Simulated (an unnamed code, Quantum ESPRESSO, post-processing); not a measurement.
# Cd(0001), 4 layers against a metal electrode, part 3 of 6

How does the Fermi level of Cd(0001), 4 layers move as charge is added against a counter-electrode?

Quantum ESPRESSO 7.5; plane-wave DFT, PBE, GBRV ultrasoft pseudopotentials; geometry by the unnamed code with PAW datasets.

So far. Step 3 (Self-consistent run: charge -0.0231 e): Gauss's law asks for a slope of 180.95 q/A = -0.544 eV/Å in the gap; the run gives -0.542. Step 4 (Self-consistent run: charge -0.0115 e): The electrode's potential over the Fermi level goes from 1.411 to 2.534 eV, the far face's from 3.707 to 3.712 eV.

## 5. SCF with pw.x

Input file q2.in:

```
&control
  prefix = 'q2'
  outdir = './out'
  pseudo_dir = './pseudo'
  calculation = 'scf'
  tprnfor = .true.
/
&system
  ibrav = 0
  nat = 4
  ntyp = 1
  ecutwfc = 40
  ecutrho = 200
  occupations = 'smearing'
  smearing = 'mv'
  degauss = 0.02
  assume_isolated = 'esm'
  esm_bc = 'bc3'
  tot_charge = 0.0
/
&electrons
  conv_thr = 1e-08
  mixing_beta = 0.4
  electron_maxstep = 120
  mixing_mode = 'local-TF'
  startingpot = 'file'
/
ATOMIC_SPECIES
  Cd  112.4140  cd_pbe_v1.uspp.F.UPF
CELL_PARAMETERS angstrom
  2.98000000001292 0.00000000000000 0.00000000000000
  1.49000000000646 2.58075570328881 0.00000000000000
  0.00000000000000 0.00000000000000 23.43042000000000
ATOMIC_POSITIONS crystal
  Cd  0.666666666667 0.666666666667 -0.119897299412
  Cd  0.000000000000 0.000000000000 0.000038237388
  Cd  0.666666666667 0.666666666667 0.124319361940
  Cd  -0.000000000000 0.000000000000 0.247935977336
K_POINTS automatic
  12 12 1 0 0 0
```

Command:

```
cp -r out/q1.save out/q2.save
OMP_NUM_THREADS=1 mpirun -n 4 pw.x -nk 4 -in q2.in > q2.out
```

The program printed:

```text
[banner, memory and clock lines left out]
Program PWSCF v.7.5 starts
[...]
Message from routine setup:
[...]
number of electrons       =        48.00
     number of Kohn-Sham states=           29
     kinetic-energy cutoff     =      40.0000  Ry
     charge density cutoff     =     200.0000  Ry
[...]
number of k points=    19  Marzari-Vanderbilt smearing, width (Ry)=  0.0200
[...]
Dense  grid:    58075 G-vectors     FFT dimensions: (  25,  25, 200)
[...]
The initial density is read from file :
[...]
negative rho (up, down):  8.882E-02 0.000E+00
     Starting wfcs are   36 randomized atomic wfcs
[...]
negative rho (up, down):  8.897E-02 0.000E+00
[...]
estimated scf accuracy    <       0.17053926 Ry
[...]
negative rho (up, down):  8.937E-02 0.000E+00
[...]
estimated scf accuracy    <       0.08877542 Ry
[...]
negative rho (up, down):  8.875E-02 0.000E+00
[...]
estimated scf accuracy    <       0.00161675 Ry
[...]
negative rho (up, down):  8.838E-02 0.000E+00
[...]
estimated scf accuracy    <       0.00247223 Ry
[...]
negative rho (up, down):  8.842E-02 0.000E+00
[...]
estimated scf accuracy    <       0.00072810 Ry
[...]
negative rho (up, down):  8.861E-02 0.000E+00
[...]
estimated scf accuracy    <       0.00083321 Ry
[...]
negative rho (up, down):  8.882E-02 0.000E+00
[...]
estimated scf accuracy    <       0.00037731 Ry
[...]
negative rho (up, down):  8.871E-02 0.000E+00
[...]
estimated scf accuracy    <       0.00028403 Ry
[...]
negative rho (up, down):  8.853E-02 0.000E+00
[...]
estimated scf accuracy    <       0.00011387 Ry
[...]
negative rho (up, down):  8.860E-02 0.000E+00
[...]
estimated scf accuracy    <       0.00002156 Ry
[...]
negative rho (up, down):  8.875E-02 0.000E+00
[...]
estimated scf accuracy    <       0.00000904 Ry
[...]
negative rho (up, down):  8.880E-02 0.000E+00
[...]
estimated scf accuracy    <       0.00002979 Ry
[...]
negative rho (up, down):  8.883E-02 0.000E+00
[...]
estimated scf accuracy    <       0.00001760 Ry
[...]
negative rho (up, down):  8.884E-02 0.000E+00
[...]
estimated scf accuracy    <       0.00000289 Ry
[...]
negative rho (up, down):  8.883E-02 0.000E+00
[...]
estimated scf accuracy    <       0.00000055 Ry
[...]
negative rho (up, down):  8.882E-02 0.000E+00
[...]
estimated scf accuracy    <       0.00000047 Ry
[...]
negative rho (up, down):  8.884E-02 0.000E+00
[...]
estimated scf accuracy    <       0.00000013 Ry
[...]
negative rho (up, down):  8.884E-02 0.000E+00
[...]
estimated scf accuracy    <       0.00000007 Ry
[...]
negative rho (up, down):  8.884E-02 0.000E+00
[...]
estimated scf accuracy    <       0.00000003 Ry
[...]
negative rho (up, down):  8.884E-02 0.000E+00
[...]
estimated scf accuracy    <       0.00000002 Ry
[...]
negative rho (up, down):  8.884E-02 0.000E+00
[...]
the Fermi energy is    -3.6805 ev
!    total energy              =    -458.88407766 Ry
     estimated scf accuracy    <          4.0E-09 Ry
     smearing contrib. (-TS)   =      -0.00013503 Ry
     internal energy E=F+TS    =    -458.88394263 Ry
[...]
one-electron contribution =  -33407.42979223 Ry
     hartree contribution      =   16725.66875188 Ry
     xc contribution           =    -157.42849279 Ry
     ewald contribution        =   16380.30559051 Ry
     convergence has been achieved in  21 iterations
     negative rho (up, down):  8.884E-02 0.000E+00
[...]
Total force =     0.005629     Total SCF correction =     0.000498
[...]
```

This step gave:

```
Fermi energy                                                   : -3.680 eV
vacuum line at the lower end of the cell, over the Fermi level : 3.723 eV
slope of the potential above                                   : 2.92e-4 eV/Å
vacuum line at the upper end of the cell, over the Fermi level : 3.681 eV
```

The run needed 21 iterations to bring the estimated error under 1e-08 Ry.

The electrode's potential over the Fermi level goes from 2.534 to 3.681 eV, the far face's from 3.712 to 3.723 eV.

## 6. Ground state: charge 0.0115 e

q3.in is the input of step 5 with these lines changed:

```diff
@@ -1,3 +1,3 @@
 &control
-  prefix = 'q2'
+  prefix = 'q3'
   outdir = './out'
@@ -18,3 +18,3 @@
   esm_bc = 'bc3'
-  tot_charge = 0.0
+  tot_charge = 0.0115
 /
```

Command:

```
cp -r out/q2.save out/q3.save
OMP_NUM_THREADS=1 mpirun -n 4 pw.x -nk 4 -in q3.in > q3.out
```

The program printed:

```text
[banner, memory and clock lines left out]
Program PWSCF v.7.5 starts
[...]
Message from routine setup:
[...]
number of electrons       =        47.99
     number of Kohn-Sham states=           29
     kinetic-energy cutoff     =      40.0000  Ry
     charge density cutoff     =     200.0000  Ry
[...]
number of k points=    19  Marzari-Vanderbilt smearing, width (Ry)=  0.0200
[...]
Dense  grid:    58075 G-vectors     FFT dimensions: (  25,  25, 200)
[...]
The initial density is read from file :
[...]
negative rho (up, down):  8.882E-02 0.000E+00
     Starting wfcs are   36 randomized atomic wfcs
[...]
negative rho (up, down):  8.896E-02 0.000E+00
[...]
estimated scf accuracy    <       0.16983751 Ry
[...]
negative rho (up, down):  8.940E-02 0.000E+00
[...]
estimated scf accuracy    <       0.08891125 Ry
[...]
negative rho (up, down):  8.879E-02 0.000E+00
[...]
estimated scf accuracy    <       0.00160512 Ry
[...]
negative rho (up, down):  8.839E-02 0.000E+00
[...]
estimated scf accuracy    <       0.00234798 Ry
[...]
negative rho (up, down):  8.843E-02 0.000E+00
[...]
estimated scf accuracy    <       0.00078023 Ry
[...]
negative rho (up, down):  8.861E-02 0.000E+00
[...]
estimated scf accuracy    <       0.00079011 Ry
[...]
negative rho (up, down):  8.877E-02 0.000E+00
[...]
estimated scf accuracy    <       0.00049551 Ry
[...]
negative rho (up, down):  8.862E-02 0.000E+00
[...]
estimated scf accuracy    <       0.00012472 Ry
[...]
negative rho (up, down):  8.855E-02 0.000E+00
[...]
estimated scf accuracy    <       0.00006804 Ry
[...]
negative rho (up, down):  8.860E-02 0.000E+00
[...]
estimated scf accuracy    <       0.00009657 Ry
[...]
negative rho (up, down):  8.878E-02 0.000E+00
[...]
estimated scf accuracy    <       0.00001647 Ry
[...]
negative rho (up, down):  8.868E-02 0.000E+00
[...]
estimated scf accuracy    <       0.00004487 Ry
[...]
negative rho (up, down):  8.865E-02 0.000E+00
[...]
estimated scf accuracy    <       0.00001477 Ry
[...]
negative rho (up, down):  8.885E-02 0.000E+00
[...]
estimated scf accuracy    <       0.00000538 Ry
[...]
negative rho (up, down):  8.883E-02 0.000E+00
[...]
estimated scf accuracy    <       0.00000070 Ry
[...]
negative rho (up, down):  8.881E-02 0.000E+00
[...]
estimated scf accuracy    <       0.00000024 Ry
[...]
negative rho (up, down):  8.882E-02 0.000E+00
[...]
estimated scf accuracy    <       0.00000037 Ry
[...]
negative rho (up, down):  8.884E-02 0.000E+00
[...]
estimated scf accuracy    <       0.00000026 Ry
[...]
negative rho (up, down):  8.884E-02 0.000E+00
[...]
the Fermi energy is    -4.8492 ev
!    total energy              =    -458.88040459 Ry
     estimated scf accuracy    <          7.5E-09 Ry
     smearing contrib. (-TS)   =      -0.00012535 Ry
     internal energy E=F+TS    =    -458.88027925 Ry
[...]
one-electron contribution =  -33403.34632048 Ry
     hartree contribution      =   16721.58473253 Ry
     xc contribution           =    -157.42428180 Ry
     ewald contribution        =   16380.30559051 Ry
     convergence has been achieved in  19 iterations
     negative rho (up, down):  8.884E-02 0.000E+00
[...]
Total force =     0.005244     Total SCF correction =     0.000669
[...]
```

Numbers from this step:

| Property | Result |
| --- | --- |
| Fermi energy | -4.849 eV |
| vacuum line at the lower end of the cell, over the Fermi level | 3.737 eV |
| slope of the potential above | 0.2705 eV/Å |
| vacuum line at the upper end of the cell, over the Fermi level | 4.849 eV |

The electrode's potential over the Fermi level goes from 3.681 to 4.849 eV, the far face's from 3.723 to 3.737 eV.

## 7. SCF with pw.x: charge 0.0231 e

q4.in is the input of step 6 with these lines changed:

```diff
@@ -1,3 +1,3 @@
 &control
-  prefix = 'q3'
+  prefix = 'q4'
   outdir = './out'
@@ -18,3 +18,3 @@
   esm_bc = 'bc3'
-  tot_charge = 0.0115
+  tot_charge = 0.0231
 /
```

Command:

```
cp -r out/q3.save out/q4.save
OMP_NUM_THREADS=1 mpirun -n 4 pw.x -nk 4 -in q4.in > q4.out
```

The program printed:

```text
[banner, memory and clock lines left out]
Program PWSCF v.7.5 starts
[...]
Message from routine setup:
[...]
number of electrons       =        47.98
     number of Kohn-Sham states=           29
     kinetic-energy cutoff     =      40.0000  Ry
     charge density cutoff     =     200.0000  Ry
[...]
number of k points=    19  Marzari-Vanderbilt smearing, width (Ry)=  0.0200
[...]
Dense  grid:    58075 G-vectors     FFT dimensions: (  25,  25, 200)
[...]
The initial density is read from file :
[...]
negative rho (up, down):  8.882E-02 0.000E+00
     Starting wfcs are   36 randomized atomic wfcs
[...]
negative rho (up, down):  8.896E-02 0.000E+00
[...]
estimated scf accuracy    <       0.17307083 Ry
[...]
negative rho (up, down):  8.941E-02 0.000E+00
[...]
estimated scf accuracy    <       0.09041880 Ry
[...]
negative rho (up, down):  8.882E-02 0.000E+00
[...]
estimated scf accuracy    <       0.00160157 Ry
[...]
negative rho (up, down):  8.839E-02 0.000E+00
[...]
estimated scf accuracy    <       0.00220609 Ry
[...]
negative rho (up, down):  8.843E-02 0.000E+00
[...]
estimated scf accuracy    <       0.00087276 Ry
[...]
negative rho (up, down):  8.861E-02 0.000E+00
[...]
estimated scf accuracy    <       0.00076391 Ry
[...]
negative rho (up, down):  8.876E-02 0.000E+00
[...]
estimated scf accuracy    <       0.00044161 Ry
[...]
negative rho (up, down):  8.861E-02 0.000E+00
[...]
estimated scf accuracy    <       0.00010574 Ry
[...]
negative rho (up, down):  8.855E-02 0.000E+00
[...]
estimated scf accuracy    <       0.00006998 Ry
[...]
negative rho (up, down):  8.860E-02 0.000E+00
[...]
estimated scf accuracy    <       0.00010066 Ry
[...]
negative rho (up, down):  8.880E-02 0.000E+00
[...]
estimated scf accuracy    <       0.00001300 Ry
[...]
negative rho (up, down):  8.868E-02 0.000E+00
[...]
estimated scf accuracy    <       0.00002714 Ry
[...]
negative rho (up, down):  8.871E-02 0.000E+00
[...]
estimated scf accuracy    <       0.00001528 Ry
[...]
negative rho (up, down):  8.880E-02 0.000E+00
[...]
estimated scf accuracy    <       0.00001701 Ry
[...]
negative rho (up, down):  8.881E-02 0.000E+00
[...]
estimated scf accuracy    <       0.00000136 Ry
[...]
negative rho (up, down):  8.881E-02 0.000E+00
[...]
estimated scf accuracy    <       0.00000413 Ry
[...]
negative rho (up, down):  8.882E-02 0.000E+00
[...]
estimated scf accuracy    <       0.00000246 Ry
[...]
negative rho (up, down):  8.883E-02 0.000E+00
[...]
estimated scf accuracy    <       0.00000088 Ry
[...]
negative rho (up, down):  8.883E-02 0.000E+00
[...]
estimated scf accuracy    <       0.00000039 Ry
[...]
negative rho (up, down):  8.883E-02 0.000E+00
[...]
estimated scf accuracy    <       0.00000004 Ry
[...]
negative rho (up, down):  8.883E-02 0.000E+00
[...]
estimated scf accuracy    <       0.00000006 Ry
[...]
negative rho (up, down):  8.883E-02 0.000E+00
[...]
estimated scf accuracy    <       0.00000006 Ry
[...]
negative rho (up, down):  8.884E-02 0.000E+00
[...]
estimated scf accuracy    <       0.00000004 Ry
[...]
negative rho (up, down):  8.884E-02 0.000E+00
[...]
estimated scf accuracy    <       0.00000004 Ry
[...]
negative rho (up, down):  8.885E-02 0.000E+00
[...]
estimated scf accuracy    <       0.00000002 Ry
[...]
negative rho (up, down):  8.885E-02 0.000E+00
[...]
estimated scf accuracy    <       0.00000006 Ry
[...]
negative rho (up, down):  8.885E-02 0.000E+00
[...]
estimated scf accuracy    <       0.00000006 Ry
[...]
negative rho (up, down):  8.885E-02 0.000E+00
[...]
estimated scf accuracy    <       0.00000006 Ry
[...]
negative rho (up, down):  8.884E-02 0.000E+00
[...]
estimated scf accuracy    <       0.00000006 Ry
[...]
negative rho (up, down):  8.884E-02 0.000E+00
[...]
the Fermi energy is    -6.0470 ev
!    total energy              =    -458.87572463 Ry
     estimated scf accuracy    <          2.6E-09 Ry
     smearing contrib. (-TS)   =      -0.00011292 Ry
     internal energy E=F+TS    =    -458.87561171 Ry
[...]
one-electron contribution =  -33399.13706899 Ry
     hartree contribution      =   16717.37556318 Ry
     xc contribution           =    -157.41969641 Ry
     ewald contribution        =   16380.30559051 Ry
     convergence has been achieved in  30 iterations
     negative rho (up, down):  8.884E-02 0.000E+00
[...]
Total force =     0.005432     Total SCF correction =     0.000237
[...]
```

This step gave:

* Fermi energy: -6.047 eV
* vacuum line at the lower end of the cell, over the Fermi level: 3.741 eV
* slope of the potential above: 0.5430 eV/Å
* vacuum line at the upper end of the cell, over the Fermi level: 6.047 eV

The electrode's potential over the Fermi level goes from 4.849 to 6.047 eV, the far face's from 3.737 to 3.741 eV.

## 8. Self-consistent run: charge 0.0461 e

q5.in is the input of step 7 with these lines changed:

```diff
@@ -1,3 +1,3 @@
 &control
-  prefix = 'q4'
+  prefix = 'q5'
   outdir = './out'
@@ -18,3 +18,3 @@
   esm_bc = 'bc3'
-  tot_charge = 0.0231
+  tot_charge = 0.0461
 /
```

Command:

```
cp -r out/q4.save out/q5.save
OMP_NUM_THREADS=1 mpirun -n 4 pw.x -nk 4 -in q5.in > q5.out
```

The program printed:

```text
[banner, memory and clock lines left out]
Program PWSCF v.7.5 starts
[...]
Message from routine setup:
[...]
number of electrons       =        47.95
     number of Kohn-Sham states=           29
     kinetic-energy cutoff     =      40.0000  Ry
     charge density cutoff     =     200.0000  Ry
[...]
number of k points=    19  Marzari-Vanderbilt smearing, width (Ry)=  0.0200
[...]
Dense  grid:    58075 G-vectors     FFT dimensions: (  25,  25, 200)
[...]
The initial density is read from file :
[...]
negative rho (up, down):  8.880E-02 0.000E+00
     Starting wfcs are   36 randomized atomic wfcs
[...]
negative rho (up, down):  8.962E-02 0.000E+00
[...]
estimated scf accuracy    <       0.99016185 Ry
[...]
negative rho (up, down):  9.120E-02 0.000E+00
[...]
estimated scf accuracy    <       0.44587722 Ry
[...]
negative rho (up, down):  8.983E-02 0.000E+00
[...]
estimated scf accuracy    <       0.01390954 Ry
[...]
negative rho (up, down):  8.841E-02 0.000E+00
[...]
estimated scf accuracy    <       0.01622860 Ry
[...]
negative rho (up, down):  8.822E-02 0.000E+00
[...]
estimated scf accuracy    <       0.00377363 Ry
[...]
negative rho (up, down):  8.829E-02 0.000E+00
[...]
estimated scf accuracy    <       0.00441100 Ry
[...]
negative rho (up, down):  8.853E-02 0.000E+00
[...]
estimated scf accuracy    <       0.00892955 Ry
[...]
negative rho (up, down):  8.831E-02 0.000E+00
[...]
estimated scf accuracy    <       0.00010699 Ry
[...]
negative rho (up, down):  8.829E-02 0.000E+00
[...]
estimated scf accuracy    <       0.00019688 Ry
[...]
negative rho (up, down):  8.842E-02 0.000E+00
[...]
estimated scf accuracy    <       0.00018888 Ry
[...]
negative rho (up, down):  8.881E-02 0.000E+00
[...]
estimated scf accuracy    <       0.00011290 Ry
[...]
negative rho (up, down):  8.881E-02 0.000E+00
[...]
estimated scf accuracy    <       0.00006248 Ry
[...]
negative rho (up, down):  8.879E-02 0.000E+00
[...]
estimated scf accuracy    <       0.00004543 Ry
[...]
negative rho (up, down):  8.894E-02 0.000E+00
[...]
estimated scf accuracy    <       0.00002010 Ry
[...]
negative rho (up, down):  8.893E-02 0.000E+00
[...]
estimated scf accuracy    <       0.00002084 Ry
[...]
negative rho (up, down):  8.882E-02 0.000E+00
[...]
estimated scf accuracy    <       0.00002136 Ry
[...]
negative rho (up, down):  8.871E-02 0.000E+00
[...]
estimated scf accuracy    <       0.00001301 Ry
[...]
negative rho (up, down):  8.877E-02 0.000E+00
[...]
estimated scf accuracy    <       0.00000335 Ry
[...]
negative rho (up, down):  8.879E-02 0.000E+00
[...]
estimated scf accuracy    <       0.00000503 Ry
[...]
negative rho (up, down):  8.879E-02 0.000E+00
[...]
estimated scf accuracy    <       0.00000425 Ry
[...]
negative rho (up, down):  8.881E-02 0.000E+00
[...]
estimated scf accuracy    <       0.00000494 Ry
[...]
negative rho (up, down):  8.884E-02 0.000E+00
[...]
estimated scf accuracy    <       0.00000797 Ry
[...]
negative rho (up, down):  8.883E-02 0.000E+00
[...]
estimated scf accuracy    <       0.00000509 Ry
[...]
negative rho (up, down):  8.876E-02 0.000E+00
[...]
estimated scf accuracy    <       0.00000781 Ry
[...]
negative rho (up, down):  8.877E-02 0.000E+00
[...]
estimated scf accuracy    <       0.00000200 Ry
[...]
negative rho (up, down):  8.882E-02 0.000E+00
[...]
estimated scf accuracy    <       0.00000121 Ry
[...]
negative rho (up, down):  8.883E-02 0.000E+00
[...]
estimated scf accuracy    <       0.00000013 Ry
[...]
negative rho (up, down):  8.883E-02 0.000E+00
[...]
estimated scf accuracy    <       0.00000017 Ry
[...]
negative rho (up, down):  8.883E-02 0.000E+00
[...]
estimated scf accuracy    <       0.00000002 Ry
[...]
negative rho (up, down):  8.883E-02 0.000E+00
[...]
estimated scf accuracy    <       0.00000002 Ry
[...]
negative rho (up, down):  8.884E-02 0.000E+00
[...]
the Fermi energy is    -8.4641 ev
!    total energy              =    -458.86343760 Ry
     estimated scf accuracy    <          1.8E-09 Ry
     smearing contrib. (-TS)   =      -0.00006361 Ry
     internal energy E=F+TS    =    -458.86337398 Ry
[...]
one-electron contribution =  -33390.67371200 Ry
     hartree contribution      =   16708.91532668 Ry
     xc contribution           =    -157.41057916 Ry
     ewald contribution        =   16380.30559051 Ry
     convergence has been achieved in  31 iterations
     negative rho (up, down):  8.884E-02 0.000E+00
[...]
Total force =     0.005271     Total SCF correction =     0.000090
[...]
```

This step gave:

| Item | Value |
| --- | --- |
| Fermi energy | -8.464 eV |
| vacuum line at the lower end of the cell, over the Fermi level | 3.759 eV |
| slope of the potential above | 1.084 eV/Å |
| vacuum line at the upper end of the cell, over the Fermi level | 8.463 eV |

The electrode's potential over the Fermi level goes from 6.047 to 8.463 eV, the far face's from 3.741 to 3.759 eV.

Gauss's law asks for a slope of 180.95 q/A = 1.085 eV/Å in the gap; the run gives 1.084.

Each curve counts from the Fermi level of its own run.

The potential energy (potential at -0.0231 e) oscillates, so the rows of the table below give means over windows of 2.92 Å about each position, cut where the curve ends. Its maxima inside the range that stand out by 2 % of the span (Å: eV): -1.4: 1.10, 1.4: 1.42, 4.3: 1.42, 8.1: 3.15. Its minima: -2.8: -14.1, 0.0: -14.2, 2.9: -14.1, 5.9: -14.0.

The runs together. Table of potential energy by z; means over each step:

```csv
z (Å),potential at -0.0231 e (eV),potential at -0.0115 e (eV),potential at 0 e (eV),potential at 0.0115 e (eV),potential at 0.0231 e (eV),potential at 0.0461 e (eV)
-10.26,3.71,3.71,3.72,3.74,3.74,3.76
-7.34,3.70,3.71,3.72,3.73,3.74,3.76
-4.42,-0.0743,-0.0694,-0.0607,-0.0493,-0.0478,-0.0348
-1.50,-6.24,-6.24,-6.23,-6.22,-6.22,-6.22
1.42,-5.68,-5.67,-5.67,-5.66,-5.66,-5.65
4.34,-5.72,-5.71,-5.70,-5.69,-5.68,-5.66
7.26,-1.23,-1.13,-1.03,-0.924,-0.807,-0.556
10.18,2.25,2.95,3.68,4.42,5.20,6.77
```

## 9. Potential against charge, and the capacitance

Read from the output:

| Item | Value |
| --- | --- |
| mean capacitance (straight-line fit) | 2.041 μF/cm² |
| effective gap ε₀/C | 4.337 Å |

Electrode's potential less the Fermi level against charge of the slab:

```
charge of the slab (1e13 e/cm²)  electrode's potential less the Fermi level (eV)
                          -3.00                                             1.41
                          -1.50                                             2.53
                           0.00                                             3.68
                           1.50                                             4.85
                           3.00                                             6.05
                           5.99                                             8.46
```

The differential capacitance by charge of the slab:

```
charge of the slab (1e13 e/cm²)  differential capacitance (μF/cm²)
                          -2.25                               2.15
                          -0.75                               2.09
                           0.75                               2.05
                           2.25                               2.02
                           4.50                               1.98
```

(Continued in part 4 of 6.)

[Logs are printed without paths, hosts, clocks, repeated set-up lines and the standing remarks that a program may print on its own settings, such as how far it seeks lower states.]

[Hosts, paths, dates, database ids (printed as entryN), source tags and the programs' standing remarks are cut or masked in the printed files.]

[Maps of the electrostatic potential energy from the unnamed code leave out the sawtooth potential of an applied field or a dipole correction, so their vacuum need not be flat; planar profiles and work functions include it.]
